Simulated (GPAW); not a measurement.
# 1T-IrS2 monolayer: work function by functional and basis, part 2 of 2

How far do functional and basis move the work function of 1T-IrS2 monolayer?

GPAW 26.7.0; GPAW, PAW setups; layer in a repeated cell with vacuum, relaxation of atoms and in-plane cell (the session's first sound run).

So far, upper work function (eV): step 3 (plane waves, PBE) 5.86; step 5 (self-consistent run: xc = "LDA") 6.07; step 6 (OptPBE vdW: xc = "optPBE-vdW", GPAW, PAW setups, GPAW) 6.11; step 7 (self-consistent run: xc = "vdW-DF2", GPAW, PAW setups, GPAW) 6.26; step 8 (self-consistent run: xc = "revPBE") 5.78.

### 9. Real-space grid: mode = "fd"

Level of this step: GPAW, PAW setups; slab in vacuum (GPAW).

A real-space grid is a second complete basis, so it checks the plane-wave result.

run.py reads:

```python
import json
import numpy as np
from ase import Atoms
from gpaw import GPAW

slab = Atoms(
    ['S', 'Ir', 'S'],
    positions=[
        [1.78125, 1.02840, 9.00000],
        [0.00000, 0.00000, 10.19387],
        [-0.00000, 2.05681, 11.38774]],
    cell=[[3.56251, -0.0, 0.0], [-1.78125, 3.08522, 0.0], [0.0, 0.0, 20.3877]],
    pbc=[True, True, False])

slab.calc = GPAW(mode='fd', h=0.18, xc='PBE', kpts={'size': (9, 9, 1), 'gamma': True},
                 occupations={'name': 'fermi-dirac', 'width': 0.05}, nbands='160%',
                 convergence={'density': 1e-05}, maxiter=200,
                 poissonsolver={'dipolelayer': 'xy'},
                 symmetry={'tolerance': 1e-3}, txt='slab.txt')
result = {}
energy = slab.get_potential_energy()
fermi = slab.calc.get_fermi_level()
v = slab.calc.get_electrostatic_potential().mean((0, 1)) - fermi
n = slab.calc.get_pseudo_density().mean((0, 1))
L = slab.cell[2, 2]
z = np.arange(len(v)) * L / len(v)
low, high = slab.positions[:, 2].min(), slab.positions[:, 2].max()
below, above = np.interp([low - 6.8, high + 6.8], z, v)
slopes = [np.interp(x, z, np.gradient(v, z)) for x in (low - 6.8, high + 6.8)]
eps = np.array([[slab.calc.get_eigenvalues(k, s) for k in range(len(slab.calc.get_ibz_k_points()))]
                for s in range(slab.calc.get_number_of_spins())]) - fermi
top, bottom = eps[eps < 0].max(), eps[eps > 0].min()
dipole = slab.get_dipole_moment()[2]
print(f'energy {energy:.4f} eV, Fermi level {fermi:.4f} eV, dipole {dipole:.5f} e A')
print(f'potential 6.8 A off the faces, from the Fermi level: lower {below:.4f} eV, upper {above:.4f} eV')
print(f'slope of the potential there: lower {slopes[0]:.5f}, upper {slopes[1]:.5f} eV/A')
print(f'nearest levels on the mesh: {top:.4f} and {bottom:.4f} eV')
print('magnetic moment', round(slab.get_magnetic_moment(), 3))
result.update(energy=energy, fermi=fermi, dipole=dipole, below=below, above=above, slopes=slopes, edges=[top, bottom],
              z=z.tolist(), v=v.tolist(), n=n.tolist(), positions=slab.positions.tolist(),
              forces=slab.get_forces(apply_constraint=False).tolist(), moments=slab.get_magnetic_moments().tolist())
json.dump(result, open('result.json', 'w'))
```

Command:

```console
OMP_NUM_THREADS=1 OPENBLAS_NUM_THREADS=1 python run.py
```

Log:

```text
energy -18.1885 eV, Fermi level -5.8671 eV, dipole 0.00044 e A
potential 6.8 A off the faces, from the Fermi level: lower 5.8705 eV, upper 5.8638 eV
slope of the potential there: lower -0.00000, upper 0.00000 eV/A
nearest levels on the mesh: -0.0314 and 0.1058 eV
magnetic moment 0.0
```

Elapsed: 74 s, on 1 thread of Arm Neoverse V1, shared host; peak memory 0.37 GiB.

Numbers from this step:

```yaml
dipole_along_the_normal: 4.43e-4 e·Å
levels_nearest_the_fermi_level_on_the_mesh: -0.03141, 0.1058 eV from the Fermi level
upper_work_function: 5.864 eV
lower_work_function: 5.870 eV
```

Electrostatic potential energy of an electron (without an applied field's), less the Fermi level, planar mean against z:

| z (Å) | electrostatic potential energy of an electron (without an applied field's), less the Fermi level, planar mean (eV) |
| --- | --- |
| 0 | 5.87 |
| 1 | 5.87 |
| 2 | 5.87 |
| 3 | 5.87 |
| 4 | 5.87 |
| 5 | 5.87 |
| 6 | 5.87 |
| 7 | 5.79 |
| 8 | 4.04 |
| 9 | -14.7 |
| 10 | -15.5 |
| 11 | -9.97 |
| 12 | -0.109 |
| 13 | 5.59 |
| 14 | 5.85 |
| 15 | 5.86 |
| 16 | 5.86 |
| 17 | 5.86 |
| 18 | 5.86 |
| 19 | 5.86 |
| 20 | 5.86 |

The upper face's work function is 5.864 eV, against 5.865 eV in the first plane-wave PBE run at this geometry.

### 10. Atomic orbitals: mode = "lcao"

Atom-centred orbitals end a few angstrom from the surface, which tests how much the density's tail matters.

run.py: that of step 9 with these lines changed.

```diff
@@ -14,4 +14,4 @@
 
-slab.calc = GPAW(mode='fd', h=0.18, xc='PBE', kpts={'size': (9, 9, 1), 'gamma': True},
-                 occupations={'name': 'fermi-dirac', 'width': 0.05}, nbands='160%',
+slab.calc = GPAW(mode='lcao', basis='dzp', h=0.18, xc='PBE', kpts={'size': (9, 9, 1), 'gamma': True},
+                 occupations={'name': 'fermi-dirac', 'width': 0.05}, nbands='120%',
                  convergence={'density': 1e-05}, maxiter=200,
```

Log:

```text
energy -17.1539 eV, Fermi level -5.8160 eV, dipole 0.00044 e A
potential 6.8 A off the faces, from the Fermi level: lower 5.8193 eV, upper 5.8127 eV
slope of the potential there: lower -0.00000, upper -0.00000 eV/A
nearest levels on the mesh: -0.0416 and 0.1177 eV
magnetic moment 0.0
```

It took 30 s on 1 thread; peak memory 0.23 GiB.

Numbers from this step:

- levels nearest the Fermi level on the mesh: -0.04155, 0.1177 eV from the Fermi level
- upper work function: 5.813 eV
- lower work function: 5.819 eV

The upper face's work function is 5.813 eV, against 5.865 eV in the first plane-wave PBE run at this geometry.

### 11. Cost and result by level

Times are for 1 thread of Arm Neoverse V1, shared host. Results by setting:

| no. | run | upper work function (eV) | lower work function (eV) | time | memory (GiB) |
| --- | --- | --- | --- | --- | --- |
| 1 | pw | 5.865 | 5.872 | 29 s | 0.19 |
| 2 | RPBE | 5.792 | 5.798 | 29 s | 0.19 |
| 3 | LDA | 6.066 | 6.073 | 26 s | 0.18 |
| 4 | optPBE vdW | 6.109 | 6.115 | 39 s | 0.35 |
| 5 | vdW DF2 | 6.256 | 6.263 | 37 s | 0.35 |
| 6 | revPBE | 5.783 | 5.789 | 29 s | 0.19 |
| 7 | fd | 5.864 | 5.870 | 74 s | 0.37 |
| 8 | lcao | 5.813 | 5.819 | 30 s | 0.23 |

### 12. Side by side

Results and costs are gathered.

This step: comparison of work functions, dipole and cost (GPAW 26.7.0).

Ladder, by row:

| step | code | work function, upper (eV) | work function, lower (eV) | dipole (e Å) | wall time (s) | peak memory (GiB) | threads |
| --- | --- | --- | --- | --- | --- | --- | --- |
| pw | GPAW | 5.865 | 5.872 | 4.52e-4 | 29.29 | 0.19 | 1 |
| RPBE | GPAW | 5.792 | 5.798 | 4.52e-4 | 29.13 | 0.19 | 1 |
| LDA | GPAW | 6.066 | 6.073 | 4.51e-4 | 25.92 | 0.18 | 1 |
| optPBE-vdW | GPAW | 6.109 | 6.115 | 4.52e-4 | 39.25 | 0.35 | 1 |
| vdW-DF2 | GPAW | 6.256 | 6.263 | 4.52e-4 | 36.68 | 0.35 | 1 |
| revPBE | GPAW | 5.783 | 5.789 | 4.52e-4 | 28.96 | 0.19 | 1 |
| fd | GPAW | 5.864 | 5.87 | 4.43e-4 | 73.75 | 0.37 | 1 |
| lcao | GPAW | 5.813 | 5.819 | 4.43e-4 | 30 | 0.23 | 1 |

### 13. Outcome

* work function, upper and lower face: 5.865 and 5.872 eV
* dipole along the normal: 4.5e-4 e Å

With plane waves and PBE the work function is 5.86 eV on the upper face and 5.87 eV on the lower. Over the sound runs of the table the upper face's work function spans 5.783 (revPBE) to 6.256 eV (vdW-DF2). The starting lattice was a guess from atomic radii; the relaxation moved it by 6 %. The small printed dipole stands for a step of -7.4 meV from the lower to the upper face, and the probes find -6.6 meV; values this small are near the numerical noise of both. The cell holds an odd number of electrons, so without spin polarisation it must come out metallic and without a moment, whatever its true state. The layer's cell and atoms come from the relaxation; spin-orbit coupling and temperature are left out.

[Logs are printed without paths, hosts, clocks, repeated set-up lines and the standing remarks that a program may print on its own settings, such as how far it seeks lower states.]

[Hosts, paths, dates, database ids (printed as entryN), source tags and the programs' standing remarks are cut or masked in the printed files.]
